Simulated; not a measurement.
The compound is Tl2PtF6 (started from the K2PtCl6 type) (Fm-3m).

The structure was built from a prototype and need not be the compound's stable phase.

```
Tl Pt F
1.0
     4.43091    0.00000    4.43091
     4.43091    4.43091    0.00000
     0.00000    4.43091    4.43091
Tl Pt F
2 1 6
Direct
  0.25000 0.25000 0.25000
  0.75000 0.75000 0.75000
  0.00000 0.00000 0.00000
  0.22186 0.22186 0.77814
  0.77814 0.77814 0.22186
  0.22186 0.77814 0.22186
  0.77814 0.22186 0.77814
  0.77814 0.22186 0.22186
  0.22186 0.77814 0.77814
```

The structure was relaxed with PBE. The structure type comes from a generator and need not be one that this composition takes. The structure was generated from a model, not taken from a measurement. The runs that relaxed it are not among those shown. The program's search for lower electronic states was switched off, so nothing shows that the state found is the lowest. Spin-orbit coupling is left out unless a run names it. PAW set soft_2, made with PBE.

A constrained-RPA run (non-magnetic PBE; Pt d, bands v3 to c2, 4×4×4 mesh, medium accuracy) builds 5 functions on bands 3.3 eV wide, with 6.0 electrons in the window. The bare on-site interaction is 10.9 eV and the bare J 0.32 eV.

Question: What U and J survive the screening?

On the Pt d shell, U = 4.37 eV (40 % of the bare value), U′ = 3.76 eV, J = 0.23 eV.

The parent state is non-magnetic and the interaction static (zero frequency); U depends on the window and the orbitals, so it belongs to this model alone. Spin-orbit coupling, which is strong for atoms this heavy, is left out.

Cost of the run (SCF and constrained RPA, PBE, Tl2PtF6, 9 atoms, k-mesh 4×4×4, cutoff 420 eV, screening k-mesh 4×4×4): 4.3 min of wall time on 4 threads of Arm Neoverse V1, shared host.

[Paths, hosts, dates, memory and timing lines, banners, echoed tables and standing remarks are left out of the program output.]

[Logs are printed without paths, hosts, clocks, repeated set-up lines and the standing remarks that a program may print on its own settings, such as how far it seeks lower states.]

[Runs of the session that timed out or met a known fault of the program may be left out.]

[Hosts, paths, dates, database ids (printed as entryN), source tags and the programs' standing remarks are cut or masked in the printed files.]
